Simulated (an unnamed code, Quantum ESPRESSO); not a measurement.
# STM maps of Al(111), 3 layers, 2×2 cell, Se on a fcc site, part 2 of 4

Wanted: constant-height and constant-current maps of Al(111), 3 layers, 2×2 cell, Se on a fcc site.

Quantum ESPRESSO 7.5; plane-wave DFT, PBE, GBRV ultrasoft pseudopotentials; geometry and cross-check by the unnamed code with PAW datasets.

So far. Step 2 (Relaxation with the unnamed code): The relaxation lowers the energy by 17 meV an atom. Held were the atoms numbered 1, 2, 3 and 4; the forces quoted are those on the free ones.

## 3. Ground state

The faces differ, yet the run goes without a dipole correction: the window maps sit close to the surface, but its vacuum levels are no clean work functions.

Level of this step: plane-wave DFT, PBE, GBRV ultrasoft pseudopotentials (Quantum ESPRESSO 7.5).

Contents of scf.in:

```
&control
  prefix = 'scf'
  outdir = './out'
  pseudo_dir = './pseudo'
  calculation = 'scf'
  tprnfor = .true.
/
&system
  ibrav = 0
  nat = 13
  ntyp = 2
  ecutwfc = 40
  ecutrho = 200
  occupations = 'smearing'
  smearing = 'gaussian'
  degauss = 0.01
/
&electrons
  conv_thr = 1e-07
  mixing_beta = 0.4
  electron_maxstep = 120
  mixing_mode = 'local-TF'
/
ATOMIC_SPECIES
  Al  26.9815  al_pbe_v1.uspp.F.UPF
  Se  78.9710  se_pbe_v1.uspp.F.UPF
CELL_PARAMETERS angstrom
  5.72756492758477 0.00000000000000 0.00000000000000
  2.86378246379238 4.96021672911319 0.00000000000000
  0.00000000000000 0.00000000000000 21.67653718040000
ATOMIC_POSITIONS crystal
  Al  0.166666666667 0.166666666667 0.345996223400
  Al  0.166666666667 0.666666666667 0.345996223400
  Al  0.666666666667 0.166666666667 0.345996223400
  Al  0.666666666667 0.666666666667 0.345996223400
  Al  0.332591937106 0.332591937106 0.454950334372
  Al  0.332591937106 0.834816125789 0.454950334372
  Al  0.834816125789 0.332591937106 0.454950334372
  Al  0.833333333333 0.833333333333 0.450437341385
  Al  -0.008934810923 -0.008934810923 0.561268227084
  Al  -0.008934810923 0.517869621847 0.561268227084
  Al  0.517869621847 -0.008934810923 0.561268227084
  Al  0.500000000000 0.500000000000 0.555532485306
  Se  0.166666666667 0.166666666667 0.643336230970
K_POINTS automatic
  6 6 1 0 0 0
```

Run with:

```console
$ OMP_NUM_THREADS=1 mpirun -n 4 pw.x -nk 2 -in scf.in > scf.out
```

What it wrote:

```text
Program PWSCF v.7.5 starts
[citation notice left out]

     Parallel version (MPI & OpenMP), running on       4 processor cores
     Number of MPI processes:                 4
     Threads/MPI process:                     1

     MPI processes distributed on     1 nodes
[...]
Current dimensions of program PWSCF are:
     Max number of different atomic species (ntypx) = 10
     Max number of k-points (npk) =  40000
     Max angular momentum in pseudopotentials (lmaxx) =  4
     Message from routine setup:
     using ibrav=0 with symmetry is DISCOURAGED, use correct ibrav instead

     K-points division:     npool     =       2
     R & G space division:  proc/nbgrp/npool/nimage =       2
     Subspace diagonalization in iterative solution of the eigenvalue problem:
     a serial algorithm will be used

     Parallelization info
     --------------------
     sticks:   dense  smooth     PW     G-vecs:    dense   smooth      PW
     Min         813     642    183                99359    71012   10713
     Max         814     643    184                99360    71029   10716
     Sum        1627    1285    367               198719   142041   21429

     Using Slab Decomposition

     bravais-lattice index     =            0
     lattice parameter (alat)  =      10.8235  a.u.
     unit-cell volume          =    4155.8243 (a.u.)^3
     number of atoms/cell      =           13
     number of atomic types    =            2
     number of electrons       =        42.00
     number of Kohn-Sham states=           25
     kinetic-energy cutoff     =      40.0000  Ry
     charge density cutoff     =     200.0000  Ry
     scf convergence threshold =      1.0E-07
     mixing beta               =       0.4000
     number of iterations used =            8  local-TF  mixing
     Exchange-correlation= SLA  PW   PBE  PBE
                           (   1   4   3   4   0   0   0)

     celldm(1)=  10.823529  celldm(2)=   0.000000  celldm(3)=   0.000000
     celldm(4)=   0.000000  celldm(5)=   0.000000  celldm(6)=   0.000000

     crystal axes: (cart. coord. in units of alat)
               a(1) = (   1.000000   0.000000   0.000000 )
               a(2) = (   0.500000   0.866025   0.000000 )
               a(3) = (   0.000000   0.000000   3.784599 )

     reciprocal axes: (cart. coord. in units 2 pi/alat)
               b(1) = (  1.000000 -0.577350  0.000000 )
               b(2) = (  0.000000  1.154701  0.000000 )
               b(3) = (  0.000000  0.000000  0.264229 )

     PseudoPot. # 1 for Al read from file:
     ./pseudo/al_pbe_v1.uspp.F.UPF
     Pseudo is Ultrasoft + core correction, Zval =  3.0
     Generated by new atomic code, or converted to UPF format
     Using radial grid of  893 points,  3 beta functions with:
                l(1) =   0
                l(2) =   1
                l(3) =   2
     Q(r) pseudized with  8 coefficients,  rinner =    0.900   0.900   0.900
                                                       0.900   0.900

     PseudoPot. # 2 for Se read from file:
     ./pseudo/se_pbe_v1.uspp.F.UPF
     Pseudo is Ultrasoft + core correction, Zval =  6.0
     Generated by new atomic code, or converted to UPF format
     Using radial grid of  877 points,  6 beta functions with:
                l(1) =   0
                l(2) =   0
                l(3) =   1
                l(4) =   1
                l(5) =   2
                l(6) =   2
     Q(r) pseudized with  8 coefficients,  rinner =    1.300   1.300   1.300
                                                       1.300   1.300

     atomic species   valence    mass     pseudopotential
     Al                3.00    26.98150     Al( 1.00)
     Se                6.00    78.97100     Se( 1.00)

      6 Sym. Ops. (no inversion) found ( 4 have fractional translation)

   Cartesian axes

     site n.     atom                  positions (alat units)
         1        Al     tau(   1) = (   0.2500000   0.1443376   1.3094570  )
         2        Al     tau(   2) = (   0.5000000   0.5773503   1.3094570  )
         3        Al     tau(   3) = (   0.7500000   0.1443376   1.3094570  )
         4        Al     tau(   4) = (   1.0000000   0.5773503   1.3094570  )
         5        Al     tau(   5) = (   0.4988879   0.2880331   1.7218046  )
         6        Al     tau(   6) = (   0.7500000   0.7229720   1.7218046  )
         7        Al     tau(   7) = (   1.0011121   0.2880331   1.7218046  )
         8        Al     tau(   8) = (   1.2500000   0.7216878   1.7047248  )
         9        Al     tau(   9) = (  -0.0134022  -0.0077378   2.1241752  )
        10        Al     tau(  10) = (   0.2500000   0.4484882   2.1241752  )
        11        Al     tau(  11) = (   0.5134022  -0.0077378   2.1241752  )
        12        Al     tau(  12) = (   0.7500000   0.4330127   2.1024678  )
        13        Se     tau(  13) = (   0.2500000   0.1443376   2.4347697  )

     number of k points=     7  Gaussian smearing, width (Ry)=  0.0100
                       cart. coord. in units 2pi/alat
        k(    1) = (   0.0000000   0.0000000   0.0000000), wk =   0.0555556
        k(    2) = (   0.0000000   0.1924501   0.0000000), wk =   0.3333333
        k(    3) = (   0.0000000   0.3849002   0.0000000), wk =   0.3333333
        k(    4) = (   0.0000000  -0.5773503   0.0000000), wk =   0.1666667
        k(    5) = (   0.1666667   0.2886751   0.0000000), wk =   0.3333333
        k(    6) = (   0.1666667  -0.6735753   0.0000000), wk =   0.6666667
        k(    7) = (   0.3333333  -0.5773503   0.0000000), wk =   0.1111111

     Dense  grid:   198719 G-vectors     FFT dimensions: (  50,  50, 192)

     Smooth grid:   142041 G-vectors     FFT dimensions: (  48,  48, 180)

     Initial potential from superposition of free atoms

     starting charge      41.9703, renormalised to      42.0000

     negative rho (up, down):  5.062E-04 0.000E+00
     Starting wfcs are   52 randomized atomic wfcs

     Self-consistent Calculation

     iteration #  1     ecut=    40.00 Ry     beta= 0.40
     Davidson diagonalization with overlap
     ethr =  1.00E-02,  avg # of iterations =  3.0

     negative rho (up, down):  2.644E-06 0.000E+00

     total energy              =    -124.07985810 Ry
     estimated scf accuracy    <       0.59928784 Ry

     iteration #  2     ecut=    40.00 Ry     beta= 0.40
[...]
total energy              =    -124.02121019 Ry
     estimated scf accuracy    <       0.06242287 Ry

     iteration #  5     ecut=    40.00 Ry     beta= 0.40
[...]
negative rho (up, down):  7.532E-06 0.000E+00

[...]
total energy              =    -124.01188549 Ry
     estimated scf accuracy    <       0.05227166 Ry

     iteration #  6     ecut=    40.00 Ry     beta= 0.40
[...]
total energy              =    -124.01261844 Ry
     estimated scf accuracy    <       0.01959414 Ry

     iteration #  7     ecut=    40.00 Ry     beta= 0.40
[...]
negative rho (up, down):  1.050E-02 0.000E+00

[...]
total energy              =    -124.00946410 Ry
     estimated scf accuracy    <       0.00888791 Ry

     iteration #  8     ecut=    40.00 Ry     beta= 0.40
[...]
negative rho (up, down):  9.603E-03 0.000E+00

[...]
total energy              =    -124.01204516 Ry
     estimated scf accuracy    <       0.02395748 Ry

     iteration #  9     ecut=    40.00 Ry     beta= 0.40
[...]
negative rho (up, down):  9.388E-03 0.000E+00

[...]
total energy              =    -124.00795000 Ry
     estimated scf accuracy    <       0.01368306 Ry

     iteration # 10     ecut=    40.00 Ry     beta= 0.40
[...]
negative rho (up, down):  8.291E-03 0.000E+00

[...]
total energy              =    -124.01178828 Ry
     estimated scf accuracy    <       0.00515010 Ry

     iteration # 11     ecut=    40.00 Ry     beta= 0.40
[...]
negative rho (up, down):  1.478E-03 0.000E+00

[...]
total energy              =    -124.01034545 Ry
     estimated scf accuracy    <       0.00574086 Ry

     iteration # 12     ecut=    40.00 Ry     beta= 0.40
[...]
negative rho (up, down):  1.308E-03 0.000E+00

[...]
total energy              =    -124.01109056 Ry
     estimated scf accuracy    <       0.00004749 Ry

     iteration # 13     ecut=    40.00 Ry     beta= 0.40
[...]
negative rho (up, down):  6.720E-04 0.000E+00

[...]
total energy              =    -124.01111551 Ry
     estimated scf accuracy    <       0.00002527 Ry

     iteration # 14     ecut=    40.00 Ry     beta= 0.40
[...]
negative rho (up, down):  6.481E-04 0.000E+00

[...]
total energy              =    -124.01112102 Ry
     estimated scf accuracy    <       0.00000909 Ry

     iteration # 15     ecut=    40.00 Ry     beta= 0.40
[...]
negative rho (up, down):  6.843E-04 0.000E+00

[...]
total energy              =    -124.01112346 Ry
     estimated scf accuracy    <       0.00000051 Ry

     iteration # 16     ecut=    40.00 Ry     beta= 0.40
[...]
negative rho (up, down):  6.931E-04 0.000E+00

[...]
total energy              =    -124.01112366 Ry
     estimated scf accuracy    <       0.00000118 Ry

     iteration # 17     ecut=    40.00 Ry     beta= 0.40
[...]
negative rho (up, down):  7.057E-04 0.000E+00

[...]
total energy              =    -124.01112351 Ry
     estimated scf accuracy    <       0.00000107 Ry

     iteration # 18     ecut=    40.00 Ry     beta= 0.40
[...]
negative rho (up, down):  6.900E-04 0.000E+00

[...]
total energy              =    -124.01112364 Ry
     estimated scf accuracy    <       0.00000023 Ry

     iteration # 19     ecut=    40.00 Ry     beta= 0.40
[...]
negative rho (up, down):  6.892E-04 0.000E+00

[...]
End of self-consistent calculation

          k = 0.0000 0.0000 0.0000 ( 17687 PWs)   bands (ev):

   -13.4140 -10.3404  -8.5887  -5.9344  -4.7816  -4.7816  -4.7356  -4.6184
    -4.5589  -4.5589  -3.8086  -3.8086  -3.7296  -3.1247  -2.8792  -2.8792
    -2.7060  -2.1783  -2.1783  -1.3084  -0.2812  -0.2812  -0.2081   0.6713
     0.8525

          k = 0.0000 0.1925 0.0000 ( 17737 PWs)   bands (ev):

   -13.4002 -10.1823  -8.4465  -6.3605  -5.8208  -5.4284  -5.4059  -4.9424
    -4.3023  -4.0514  -3.7816  -3.4881  -3.2757  -2.9168  -2.7485  -2.4962
    -2.2731  -1.8019  -1.6517  -1.1784  -0.4037  -0.2857   0.1344   0.8867
     1.1908

          k = 0.0000 0.3849 0.0000 ( 17783 PWs)   bands (ev):

   -13.3723  -9.7072  -8.0428  -7.7530  -6.2372  -5.8966  -5.8726  -5.4282
    -4.6316  -4.4551  -3.9938  -3.0944  -3.0807  -2.3887  -2.0460  -1.9505
    -1.6368  -1.0509  -0.7862  -0.2495   0.0208   0.2954   0.6962   1.4181
     1.5785

          k = 0.0000-0.5774 0.0000 ( 17748 PWs)   bands (ev):

   -13.3583  -8.9840  -8.8331  -7.4180  -7.1056  -6.0547  -6.0199  -5.0326
    -4.7634  -4.7065  -4.4603  -3.1181  -2.9039  -2.5622  -1.7420  -1.0440
    -0.8179  -0.5473  -0.3250  -0.0928  -0.0828   0.5498   1.0405   1.2529
     1.6316

          k = 0.1667 0.2887 0.0000 ( 17737 PWs)   bands (ev):

   -13.3793  -9.8655  -8.1637  -7.0238  -6.9415  -5.6981  -5.4609  -5.4055
    -4.3043  -4.1649  -3.6702  -3.5755  -3.2400  -2.7287  -2.2868  -1.8445
    -1.7643  -1.2946  -1.1344  -0.5881   0.2087   0.2729   0.4014   0.9282
     1.2450

          k = 0.1667-0.6736 0.0000 ( 17767 PWs)   bands (ev):

   -13.3584  -9.2323  -8.2703  -7.5892  -7.2895  -6.6508  -5.7835  -5.1061
    -4.5621  -4.3175  -3.8286  -3.2197  -2.9348  -2.4534  -2.0632  -1.8125
    -1.2103  -0.7366  -0.4316  -0.2891   0.2374   0.7098   1.1170   1.3591
     1.7295

[...]
the Fermi energy is     0.1706 ev

!    total energy              =    -124.01112367 Ry
     estimated scf accuracy    <       0.00000004 Ry
     smearing contrib. (-TS)   =      -0.00452181 Ry
     internal energy E=F+TS    =    -124.00660187 Ry

     The total energy is F=E-TS. E is the sum of the following terms:
     one-electron contribution =    -554.02650508 Ry
     hartree contribution      =     286.46484266 Ry
     xc contribution           =     -80.76725440 Ry
     ewald contribution        =     224.32231495 Ry

     convergence has been achieved in  19 iterations

     negative rho (up, down):  6.892E-04 0.000E+00

     Forces acting on atoms (cartesian axes, Ry/au):

     atom    1 type  1   force =     0.00000000    0.00000000    0.00391146
     atom    2 type  1   force =     0.00126345   -0.00072945   -0.00084845
     atom    3 type  1   force =     0.00000000    0.00145890   -0.00084845
     atom    4 type  1   force =    -0.00126345   -0.00072945   -0.00084845
     atom    5 type  1   force =    -0.00001351   -0.00000780   -0.00000850
     atom    6 type  1   force =     0.00000000    0.00001560   -0.00000850
     atom    7 type  1   force =     0.00001351   -0.00000780   -0.00000850
     atom    8 type  1   force =     0.00000000    0.00000000   -0.00013147
     atom    9 type  1   force =    -0.00088980   -0.00051373   -0.00044432
     atom   10 type  1   force =     0.00000000    0.00102746   -0.00044432
     atom   11 type  1   force =     0.00088980   -0.00051373   -0.00044432
     atom   12 type  1   force =    -0.00000000   -0.00000000   -0.00028832
     atom   13 type  2   force =    -0.00000000   -0.00000000    0.00041216

     Total force =     0.005280     Total SCF correction =     0.000257

[...]
=------------------------------------------------------------------------------=
   JOB DONE.
=------------------------------------------------------------------------------=
```

This step gave:

```
free energy             : -1687.2573 eV
energy at zero smearing : -1687.2265 eV
Fermi energy            : 0.1706 eV
```

## 4. Potential by pp.x

The electrostatic potential (plot_num = 11) is written and averaged over planes.

Contents of pot.in:

```
&inputpp
  prefix = 'scf'
  outdir = './out'
  filplot = 'pot.dat'
  plot_num = 11
/
```

Run with:

```console
$ OMP_NUM_THREADS=1 mpirun -n 4 pp.x -in pot.in > pot.out
```

What it wrote:

```text
[banner, memory and clock lines left out]
Program POST-PROC v.7.5 starts

          URL

     ./out/scf.save/

     IMPORTANT: XC functional enforced from input :
     Exchange-correlation= PBE
                           (   1   4   3   4   0   0   0)
     Any further DFT definition will be discarded
     Please, verify this is what you really want

     negative rho (up, down):  6.892E-04 0.000E+00

     Calling punch_plot, plot_num =  11
     Writing data to file  pot.dat
     Message from routine chdens:
     namelist plot not found or invalid, exiting
```

Read from the output:

```
slope of the potential above                                          : -0.03303 eV/Å
upper vacuum line continued to the top atoms, over the Fermi level    : 4.416 eV
slope of the potential below                                          : -0.03323 eV/Å
lower vacuum line continued to the bottom atoms, over the Fermi level : 3.912 eV
```

Electrostatic potential energy of an electron; zero at the Fermi level. The potential energy, planar mean by z:

| z (Å) | potential energy, planar mean (eV) |
| --- | --- |
| 0.0 | 4.16 |
| 0.5 | 4.14 |
| 1.0 | 4.13 |
| 1.5 | 4.11 |
| 2.0 | 4.09 |
| 2.5 | 4.08 |
| 3.0 | 4.06 |
| 3.5 | 4.04 |
| 4.0 | 4.02 |
| 4.5 | 3.99 |
| 5.0 | 3.91 |
| 5.5 | 3.65 |
| 6.0 | 2.78 |
| 6.5 | -0.0647 |
| 7.0 | -7.67 |
| 7.5 | -14.0 |
| 8.0 | -7.80 |
| 8.5 | -0.994 |
| 9.0 | -2.31 |
| 9.5 | -10.8 |
| 10.0 | -13.2 |
| 10.5 | -4.76 |
| 11.0 | -0.707 |
| 11.5 | -5.31 |
| 12.0 | -13.5 |
| 12.5 | -10.5 |
| 13.0 | -2.37 |
| 13.5 | -1.67 |
| 14.0 | -2.96 |
| 14.5 | 0.913 |
| 15.0 | 3.57 |
| 15.5 | 4.18 |
| 16.0 | 4.30 |
| 16.5 | 4.32 |
| 17.0 | 4.31 |
| 17.5 | 4.30 |
| 18.0 | 4.28 |
| 18.5 | 4.27 |
| 19.0 | 4.25 |
| 19.5 | 4.23 |
| 20.0 | 4.22 |
| 20.5 | 4.20 |
| 21.0 | 4.18 |
| 21.5 | 4.17 |

The vacuum slopes by 33 meV/Å, alike on both sides: the field of the images of an uncorrected polar slab, so these levels are no clean work functions.

[end of part 2 of 4]

[Logs are printed without paths, hosts, clocks, repeated set-up lines and the standing remarks that a program may print on its own settings, such as how far it seeks lower states.]

[Hosts, paths, dates, database ids (printed as entryN), source tags and the programs' standing remarks are cut or masked in the printed files.]

[Maps of the electrostatic potential energy from the unnamed code leave out the sawtooth potential of an applied field or a dipole correction, so their vacuum need not be flat; planar profiles and work functions include it.]
